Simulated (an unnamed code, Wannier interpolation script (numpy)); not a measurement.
## Is honeycomb sheet of GaBi topological?

Aim: the topological invariants of the filled bands of honeycomb sheet of GaBi with spin–orbit coupling.

Calculated with the unnamed code; PBE, plane waves, spinors with spin–orbit coupling.

## (1) Starting point

The cell holds 2 atoms: 1 Ga and 1 Bi. Its edges and angles: a = 4.560 Å, b = 4.560 Å, c = 13.600 Å, α = 90.0°, β = 90.0°, γ = 120.0°. own sheet built from covalent radii, 13 A of vacuum; start for a relaxation. Vacuum lies along c.

 

## (2) Coarse relaxation

The built sheet is only a guess, so atoms and in-plane cell are relaxed first, cheaply: no spin–orbit coupling and a coarse mesh. The height of the cell is held.

Input file input.yaml:

```yaml
crystal:
  lattice:
    - [4.559605, 0.0, 0.0]
    - [-2.279803, 3.948734, 0.0]
    - [0.0, 0.0, 13.6]
  atoms:
    - { symbol: Ga, position: [0.33333333, 0.66666667, 0.52205882] }
    - { symbol: Bi, position: [0.66666667, 0.33333333, 0.47794118] }
kpoints:
  mp_grid: { grid: [4, 4, 1] }
scf:
  occupations: { method: fermi_dirac, width: 0.05 }
  max_iter: 100
hamiltonian:
  xc: pbe
relax:
  adjacent_minimum: "off"
  f_tol: 0.05
  max_steps: 40
  cell: { fix: [c, alpha, beta] }
```

The run is started by

```bash
dft run input.yaml --threads 4 --pin off --max-ram 10240MiB --backend cpu --events-out ev --progress --plain --runs-dir out
```

Numbers of over 12 decimals in the logs are rounded to 6 here.

Log:

```text
Engine: dft, x86_64-unknown-linux-gnu
Pseudopotentials: kind: paw
Pseudopotential: Ga, paw, valence charge 13, recommended cutoff 420 eV (normal), Ga.paw
Pseudopotential: Bi, paw, valence charge 15, recommended cutoff 420 eV (normal), Bi.paw
Functional definition: PBE
  parameter kappa = 0.804
  parameter beta = 0.066725
  exchange = pbe_x(kappa = kappa, mu = beta*pi^2/3)
[...]
--- Relaxed structure (4 steps of the walk, 3 accepted, 1 SCFs on fresh bases) ---
  F+E_penalty+E_count = -16178.80233604 eV   max|allowed force component| = 2.268e-2 eV/Å   (the final SCF, on the basis selected at the relaxed cell)
  cell:  # Å, volume = 244.9940 Å³
    - [4.560820, 2.8875204121663003e-7, 0]
    - [-2.280410, 3.949786, 0]
    - [0, 0, 13.6]
  atoms:
    - { symbol: Ga, position: [0.333333, 0.666667, 0.528555] }
    - { symbol: Bi, position: [0.666667, 0.333333, 0.471445] }
[key lines of the parts left out:]
SCF converged after 6 iterations
Free energy (F): -16178.802336 eV
Fermi energy:    -1.435698 eV
P = ⅓ Tr σ = -0.0224 GPa (-0.224 kbar)
```

The job ended after 2.3 s (4 threads of AMD EPYC 9R14 (Zen 4), shared host; peak memory 0.54 GiB; 7.1 s of CPU time).

Relaxation path:

```csv
step,energy less that of the first step (eV),largest force component (eV/Å),pressure (GPa),volume (Å³)
1,0.0000,0.3773,0.30,244.86
2,0.0150,0.5739,-0.33,244.17
3,-0.0334,0.0819,0.03,245.51
4,-0.0346,0.0226,-0.02,244.99
5*,-0.0346,0.0227,-0.02,244.99
```

Relaxation steps marked * repeat the geometry before them on a plane-wave basis chosen anew for their cell, so energy and pressure can jump there. Relaxation step 2 was tried and not accepted.

The run keeps the 6 symmetry operations that it works with, so distortions that break them were not tested.

```csv
cell as run,before,after,change
a (Å),4.560,4.561,+0.0 %
b (Å),4.560,4.561,+0.0 %
```

The atoms that moved most (Å, along periodic axes as changes of fractional coordinates times the final cell, across vacuum about the mean position):

```csv
atom,dx,dy,dz,length
Ga1,0.000,0.000,0.088,0.088
Bi2,0.000,0.000,-0.088,0.088
```

Final coordinates:

```cif
data_structure
_symmetry_space_group_name_H-M 'P 1'
_symmetry_Int_Tables_number 1
_cell_length_a 4.5608
_cell_length_b 4.5608
_cell_length_c 13.6000
_cell_angle_alpha 90.000
_cell_angle_beta 90.000
_cell_angle_gamma 120.000
_cell_volume 244.99
loop_
_atom_site_label
_atom_site_type_symbol
_atom_site_fract_x
_atom_site_fract_y
_atom_site_fract_z
_atom_site_occupancy
Ga1 Ga 0.33333 0.66667 0.52856 1
Bi2 Bi 0.66667 0.33333 0.47144 1
```

## (3) Relaxation

A finer mesh and a tighter force limit carry the relaxation on; a new start also renews the basis for the changed cell.

Input file input.yaml:

```yaml
crystal:
  lattice:
    - [4.5608198736, 2.888e-07, 0.0]
    - [-2.2804101869, 3.9497857283, 0.0]
    - [0.0, 0.0, 13.6]
  atoms:
    - { symbol: Ga, position: [0.3333333333, 0.6666666667, 0.5285550107] }
    - { symbol: Bi, position: [0.6666666667, 0.3333333333, 0.4714449893] }
kpoints:
  mp_grid: { grid: [6, 6, 1] }
scf:
  occupations: { method: fermi_dirac, width: 0.05 }
  max_iter: 100
hamiltonian:
  xc: pbe
relax:
  adjacent_minimum: "off"
  f_tol: 0.01
  max_steps: 60
  cell: { fix: [c, alpha, beta] }
```

Log:

```text
[...]
Crystal: 2 atoms, lattice volume = 244.994 Å³
Basis set: ecut = 420 eV, 4839 PW (Γ), exchange–correlation on 64×64×192 points (8 copies of the dense FFT grid, shifted against one another)
Bands: 18, of which v1, the nominal top of the filled ones, is band 14 counted from 1 (13 counted from 0)
Symmetry: 6 space group operations
[...]
k-points: 7 of 36 (time reversal used)
[...]
-0.000000      -0.013134       0.000000
        0.000000       0.000000       0.001235
  P = ⅓ Tr σ = -0.0083 GPa (-0.083 kbar)
--- Relaxed structure (4 steps of the walk, 3 accepted, 1 SCFs on fresh bases) ---
[...]
cell:  # Å, volume = 241.9937 Å³
    - [4.532807, 2.8702152461871194e-7, 0]
    - [-2.266404, 3.925526, 0]
    - [0, 0, 13.6]
  atoms:
    - { symbol: Ga, position: [0.333333, 0.666667, 0.528723] }
    - { symbol: Bi, position: [0.666667, 0.333333, 0.471277] }
[key lines of the parts left out:]
SCF converged after 6 iterations
Free energy (F): -16178.886156 eV
Fermi energy:    -1.370239 eV
```

Wall time 3 s (4 threads); peak memory 0.56 GiB.

The steps of the relaxation:

```csv
step,energy less that of the first step (eV),largest force component (eV/Å),pressure (GPa),volume (Å³)
1,0.0000,0.0239,-0.13,244.99
2,-0.0019,0.0104,-0.03,242.70
3,-0.0019,0.0297,0.00,241.25
4,-0.0021,0.0023,-0.01,241.99
5*,-0.0019,0.0023,-0.01,241.99
```

Relaxation steps marked * repeat the geometry before them on a plane-wave basis chosen anew for their cell, so energy and pressure can jump there. Relaxation step 3 was tried and not accepted.

Forces are held to the 6 operations that the run works with; a distortion that breaks them can't arise in this run.

```csv
cell as run,before,after,change
a (Å),4.561,4.533,-0.6 %
b (Å),4.561,4.533,-0.6 %
```

The relaxed structure:

```cif
data_structure
_symmetry_space_group_name_H-M 'P 1'
_symmetry_Int_Tables_number 1
_cell_length_a 4.5328
_cell_length_b 4.5328
_cell_length_c 13.6000
_cell_angle_alpha 90.000
_cell_angle_beta 90.000
_cell_angle_gamma 120.000
_cell_volume 241.99
loop_
_atom_site_label
_atom_site_type_symbol
_atom_site_fract_x
_atom_site_fract_y
_atom_site_fract_z
_atom_site_occupancy
Ga1 Ga 0.33333 0.66667 0.52872 1
Bi2 Bi 0.66667 0.33333 0.47128 1
```

## (4) The state with spin–orbit coupling, the unnamed code

Spin–orbit coupling can change the order of the bands, so the run uses two-component states.

Input file input.yaml:

```yaml
crystal:
  lattice:
    - [4.532807363, 2.87e-07, 0.0]
    - [-2.26640393, 3.9255261833, 0.0]
    - [0.0, 0.0, 13.6]
  atoms:
    - { symbol: Ga, position: [0.3333333333, 0.6666666667, 0.5287231356] }
    - { symbol: Bi, position: [0.6666666667, 0.3333333333, 0.4712768644] }
kpoints:
  mp_grid: { grid: [6, 6, 1] }
  band_path:
    path:
      - [0.0, 0.0, 0.0]
      - [0.5, 0.0, 0.0]
      - [0.3333333333, 0.3333333333, 0.0]
      - [0.0, 0.0, 0.0]
    npoints: 15
scf:
  occupations: { method: fermi_dirac, width: 0.05 }
  n_extra_bands: 10
  max_iter: 120
hamiltonian:
  xc: pbe
magnetization:
  noncollinear: true
  spin_orbit: true
output:
  write_bands: true
  eigenvalues: true
checkpoint:
  write: ck
```

Log:

```text
[...]
non-collinear run that drives no moment, with spin-orbit: no starting moment large enough to seed its density (crystal.atoms[].spin), no starting occupations that ask for one, no magnetisation constraint and no magnetic field, so the semilocal B_xc is pinned to zero
Crystal: 2 atoms, lattice volume = 241.994 Å³
Basis set: ecut = 420 eV, 4707 PW (Γ)
[...]
k-point 0: bands = [... 24 lower, -2.4549, -2.4549, -1.1099, -1.1099, -0.9121, -0.9121, 1.2166, 1.2166, ... 6 higher]
  k-point 1: bands = [... 24 lower, -3.5027, -2.4281, -2.1374, -1.6674, -0.0569, 0.4429, 1.2882, 1.2890, ... 6 higher]
  k-point 2: bands = [... 24 lower, -3.3482, -2.8455, -2.2471, -2.1277, -0.2176, 0.1840, 0.9491, 0.9621, ... 6 higher]
  k-point 6: bands = [... 24 lower, -4.6337, -3.7198, -1.9056, -1.5660, -0.5254, -0.3368, 2.9129, 3.0635, ... 6 higher]
[key lines of the parts left out:]
SCF converged after 8 iterations
Magnetization: |M| = 0.0000 μB,  M = (+0.0000, +0.0000, +0.0000) μB
Free energy (F): -16220.854054 eV
Fermi energy:    -1.011029 eV
```

The job ended after 9.6 s (4 threads; peak memory 1.1 GiB; 37 s of CPU time).

Read from the output:

- Fermi energy: -1.011 eV
- gap, the smaller of mesh and path: 0.198 eV

The run, held to time reversal, converged; its Fermi energy lies at -1.01 eV on this program's zero.

## (5) Topological invariants

The run restarts from the converged density, follows the filled states over planes of the zone, and reads parities where the symmetry of the state allows it.

input.yaml, the sections that differ from step 4:

```yaml
kpoints:
  mp_grid: { grid: [6, 6, 1] }
checkpoint:
  read: ck
output:
  topological_invariants: true
# crystal, scf, hamiltonian, magnetization: as in step 4
```

Log:

```text
[...]
Crystal: 2 atoms, lattice volume = 241.994 Å³
Basis set: ecut = 420 eV, 4707 PW (Γ)
Bands: 38, of which v1, the nominal top of the filled ones, is band 28 counted from 1 (27 counted from 0)
Symmetry: 6 space group operations + 6 with time reversal
[...]
k-points: 7 of 36 (time reversal used)
[...]
--- Topological invariants of the lowest 28 bands, as many as the electrons (of this functional, at the state reached) ---
  two sampled axes: the sheet's index is ν = 1
  bands 28 and 29 are separated throughout the plane, as estimated from the states at the SCF's k-points
  smallest direct gap kept (no minimum is searched for): 0.1868 eV, known to 4.6e-4 eV, at k = (0.0104, 0.9896, 0.0000) in reciprocal vectors
  plane       ν
  k3 = 0      1
[key lines of the parts left out:]
Converged-ψ floor refinement (derivative, response, wavefunction or occupation consumer): ⟨swp⟩=6.4  Hψ=1996  notcnv=0
SCF converged after 3 iterations
Magnetization: |M| = 0.0000 μB,  M = (+0.0000, +0.0000, +0.0000) μB
Free energy (F): -16220.854054 eV
Fermi energy:    -1.011057 eV
```

Wall time 10 s (4 threads); peak memory 1.3 GiB; 38 s of CPU time.

Planes of the zone:

```csv
normal,place,result
b3,centre,ν = 1
```

The Z₂ index is 1: the filled bands are those of a quantum spin Hall system, with protected edge states across the direct gap.

## (6) Results

```json
{
  "direct gap between filled and empty bands": "open",
  "Z₂ index of the sheet": "1"
}
```

The Z₂ index is 1: the filled bands are those of a quantum spin Hall system, with protected edge states across the direct gap. Semilocal functionals can invert narrow gaps falsely.

[Logs and program files are shortened in this print: banners, set-up blocks, solver, clock and traceback lines can be left out without a mark of their own.]

[Logs are printed without paths, hosts, clocks, repeated set-up lines and the standing remarks that a program may print on its own settings, such as how far it seeks lower states.]

[Hosts, paths, dates, database ids (printed as entryN), source tags and the programs' standing remarks are cut or masked in the printed files.]

[Where a cell is said to come from a database of computed structures, the database is the Materials Project.]

[Lattice constants of own cells that a recipe calls measured were typed without a cited source.]
